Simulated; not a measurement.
# Splitting and covalency of the σ-bonded e_g levels at the R point in a cubic BaPdO₃ model cell

## What is wanted

A tight-binding description of a palladate needs the strength of the σ bond between Pd 4d and O 2p, the oxygen content of the antibonding states, and their response to compression. At the R point of a cubic perovskite all three can be examined with a two-level problem.

The cell is a hypothetical ideal perovskite, relaxed without spin polarisation. Ba is large for this cage, which favours hexagonal stackings with face-sharing octahedra. The numbers below do not carry over to such a structure.

## Model

The basis contains Pd d orbitals and O p orbitals, with nearest-neighbour p-d hopping and hopping between bond-directed p orbitals on neighbouring anions. In the Slater-Koster scheme, $z^2$ couples to $p_z$ along $z$ with $V_{pd\sigma}$, and to $p_x$ and $p_y$ along their own bonds with $-V_{pd\sigma}/2$. The two anions on an axis contribute with opposite signs, so each Bloch sum carries a factor $2\sin(ka/2)$, where $a$ is the lattice constant.

At Γ the sines vanish and the e_g level is purely d. At R each sine is one, and the squared coupling is

$$4V_{pd\sigma}^2\left(1+\tfrac14+\tfrac14\right)=6V_{pd\sigma}^2 .$$

The three bond-directed p states at R are coupled pairwise by $-4t_{pp}$. Their symmetric combination falls by $8t_{pp}$, while the e_g pair rises by $4t_{pp}$. Only the pair mixes with the d states, which gives

$$E_\pm=\frac{\varepsilon_d+\varepsilon_p'}{2}\pm\sqrt{\left(\frac{\varepsilon_d-\varepsilon_p'}{2}\right)^2+6V_{pd\sigma}^2},\qquad \varepsilon_p'=\varepsilon_{p\sigma}+4t_{pp}.$$

For the bond-length law, muffin-tin orbital tails act like multipole fields, so two d orbitals couple as $d^{-5}$. Free-electron-like p orbitals couple as the kinetic energy scale $\hbar^2/(m d^2)$, with $m$ the electron mass. Harrison's p-d law is the geometric mean of the two, $V_{pd}\propto d^{-7/2}$.

| quantity | symbol | value | unit | origin |
| --- | --- | --- | --- | --- |
| metal-anion distance | $d$ | 1.993 | Å | from the cell |
| on-site level of the e_g orbitals, from the Fermi level | $\varepsilon_d$ | −2.027 | eV | computed [1] |
| on-site level of the anion p orbital along the bond | $\varepsilon_{p\sigma}$ | −2.959 | eV | computed [1] |
| size of the hopping z² to p_z along z | $∣V_{pd\sigma}∣$ | 2.253 | eV | computed [1] |
| size of the hopping t₂g to p across the bond | $∣V_{pd\pi}∣$ | 0.9560 | eV | computed [1] |
| size of the hopping between bond-directed p orbitals of neighbouring anions | $t_{pp}$ | 0.5368 | eV | computed [1] |
| left out of the model: hopping z² to z² on the next metal site along z (at R it adds about −3 times this to ε_d, at Γ about +3 times) | $V_{dd\sigma}$ | 0.174 | eV | computed [1] |
| left out of the model: hopping between bond-directed p orbitals one lattice constant apart along their axis (at R it adds −2 times this) | $t_{pp}'$ | −0.127 | eV | computed [1] |
| metal-anion distance in a cell of changed volume | $d'$ | 1.972 | Å | from the cell |

[1] Computed: unnamed code, constrained RPA on LDA, plane waves, PAW.

The hoppings and on-site levels were obtained by projection from the LDA bands. They belong to that choice of orbitals and energy window. Energies are counted from the Fermi level.

## Levels and covalency at R

The p combination lies at

$$\varepsilon_p'=-2.959+4\times0.5368=-0.8118\ \text{eV}.$$

On site, d lies above p. At R the p dispersion reverses this order, and half the level difference is

$$\delta=\frac{\varepsilon_d-\varepsilon_p'}{2}=\frac{-2.027+0.8118}{2}=-0.6076\ \text{eV}.$$

Half the splitting is

$$\rho=\sqrt{\delta^2+6V_{pd\sigma}^2}=\sqrt{(-0.6076)^2+6\times2.253^2}=5.552\ \text{eV}.$$

The levels follow:

$$E_+=\frac{-2.027-0.8118}{2}+5.552=4.133\ \text{eV},$$

$$E_-=\frac{-2.027-0.8118}{2}-5.552=-6.971\ \text{eV}.$$

The splitting is

$$E_+-E_-=2\times5.552=11.10\ \text{eV}.$$

The hopping term dominates the square root, so the splitting is nearly proportional to $V_{pd\sigma}$ and barely depends on the on-site levels.

The d weight of the antibonding state is

$$w_d=\frac12\left(1+\frac{\delta}{\rho}\right)=\frac12\left(1-\frac{0.6076}{5.552}\right)=0.445 .$$

The state is therefore almost evenly shared, with slightly more oxygen than palladium character.

In the model the σ* band starts from $\varepsilon_d$ at Γ. Its rise to R is

$$W_{\sigma^*}=4.133-(-2.027)=6.160\ \text{eV}.$$

The π bond of the t₂g orbitals is much weaker:

$$\left|\frac{V_{pd\sigma}}{V_{pd\pi}}\right|=\frac{2.253}{0.9560}=2.36 .$$

## Hopping in the compressed cell

For the shorter bond $d'$,

$$|V'_{pd\sigma}|=2.253\left(\frac{1.993}{1.972}\right)^{7/2}=2.338\ \text{eV},$$

$$\delta V=2.338-2.253=0.0850\ \text{eV}.$$

| quantity | estimate | reference | unit | estimate less reference |
| --- | --- | --- | --- | --- |
| antibonding e_g level at R, against the Kohn-Sham level solved directly | 4.133 | 4.318 (a) | eV | −0.18 |
| bonding e_g level at R | −6.971 | −7.183 (a) | eV | +0.21 |
| splitting | 11.10 | 11.50 (a) | eV | −0.40 (−3.5 %) |
| antibonding level at R less the e_g level at Γ | 6.160 | 5.866 (a) | eV | +0.29 (+5.0 %) |
| hopping at the changed volume, against a new projection there | 2.338 | 2.346 (a) | eV | −0.0080 (−0.3 %) |
| change of the hopping | 0.0850 | 0.0929 (a) | eV | −0.0079 (−8.5 %) |

(a) Full calculation, as in [1].

## How far the model holds

The reference levels are Kohn-Sham levels of the same LDA calculation from which the parameters were projected. The comparison therefore tests the truncation to near neighbours, not LDA itself.

Two of the omitted hoppings are in the data table. At R, direct d-d hopping lowers the d level by $3V_{dd\sigma}$, about 0.5 eV. The p-p hopping along a bond axis raises $\varepsilon_p'$ by about 0.25 eV. Together they lower the mean level by about 0.13 eV and increase $\rho$ by about 0.06 eV.

This removes nearly all of the miss in the bonding level, but the antibonding level becomes too low by about 0.3 eV. The splitting is then also short by about 0.3 eV. The same terms reduce $w_d$ to about 0.41, so they strengthen the oxygen character.

The rise from Γ to R has a different balance of errors. In the full calculation some oxygen levels lie above the e_g level at Γ, so the reference is a difference of two e_g levels, not the width of a single band. The reference values place the e_g level at Γ about 1.5 eV below the Fermi level. The model has it at $-2.027$ eV, and adding $3V_{dd\sigma}$ brings it to about $-1.5$ eV. The omitted d-d hopping thus accounts for the error at Γ. In the simple model that error is partly offset by the low antibonding level at R, so the 5.0 % agreement in the rise is somewhat flattering.

Symmetry keeps the e_g problem at R two-dimensional for any hopping range; more distant hoppings only alter its entries. A stronger p-d coupling alone would move both levels apart equally, so it cannot explain a remaining error confined to the upper one. A plausible conjecture is a combination of sideways hopping between parallel p orbitals, which would raise $\varepsilon_p'$ if it has the usual negative sign of a π-type hopping, and some longer-range p-d coupling.

For the bond-length law, the close agreement in the total hopping says little, because the starting hopping is an input and the bond changes by only about 1 %. The change itself is the useful test, and with the distances as tabulated it is 8.5 % too small. This figure is sensitive to the last digit of the distances. The compressed cell has 3 % less volume, and the cube root of the volume ratio gives the bond ratio more sharply than the rounded distances do. With that ratio the shortfall is about 12 %, and the two projected hoppings correspond to an exponent of about 4. The $7/2$ law is thus somewhat too weak here.

## What would improve the number

Within LDA, including all projected hoppings in the two-level matrix at R would reproduce the Kohn-Sham levels by construction. Adding them shell by shell would show which ones matter. A further projection at a more strongly changed volume would show whether the exponent holds over a wider range.

For a real sample, the crystal structure must be established first. LDA commonly makes bonds about 1 % too short, which would make the splitting too large by roughly 0.4 eV. Kohn-Sham levels can also differ from measured electron removal and addition energies by something of the order of 1 eV. A quasiparticle calculation, or photoemission together with inverse photoemission on a cubic sample, would address that error.

## Use in a design or experiment

The hopping and levels can serve as starting parameters for a tight-binding model of a cubic palladate. The near-equal d and p weights at R mean that the empty σ* states there should appear clearly in oxygen K-edge absorption, and that a model with Pd orbitals alone must use extended, oxygen-containing orbitals.

Under uniform compression, a bond shortened by 1 % raises the splitting by about 0.4 eV if the on-site levels stay fixed. This is adequate for screening trends that tolerate an error of roughly 15 % in the change of the hopping. It is not adequate for placing an absorption edge or a band offset to within a few tenths of an eV. Biaxial strain needs a separate treatment, because it makes the bonds unequal and splits the e_g pair.

Wall times in the study that this comes from, which may hold more runs than are used here (LDA, BaPdO3, 5 atoms, cutoff 420 eV), all on 4 threads of Arm Neoverse V1, shared host:

| run | k-mesh | screening k-mesh | runs | wall time |
| --- | --- | --- | --- | --- |
| cell relaxation | 6×6×6 | – | 1 | 6.5 s |
| SCF and constrained RPA | 8×8×8 | 4×4×4 | 2 | 3.2 to 3.3 min each |
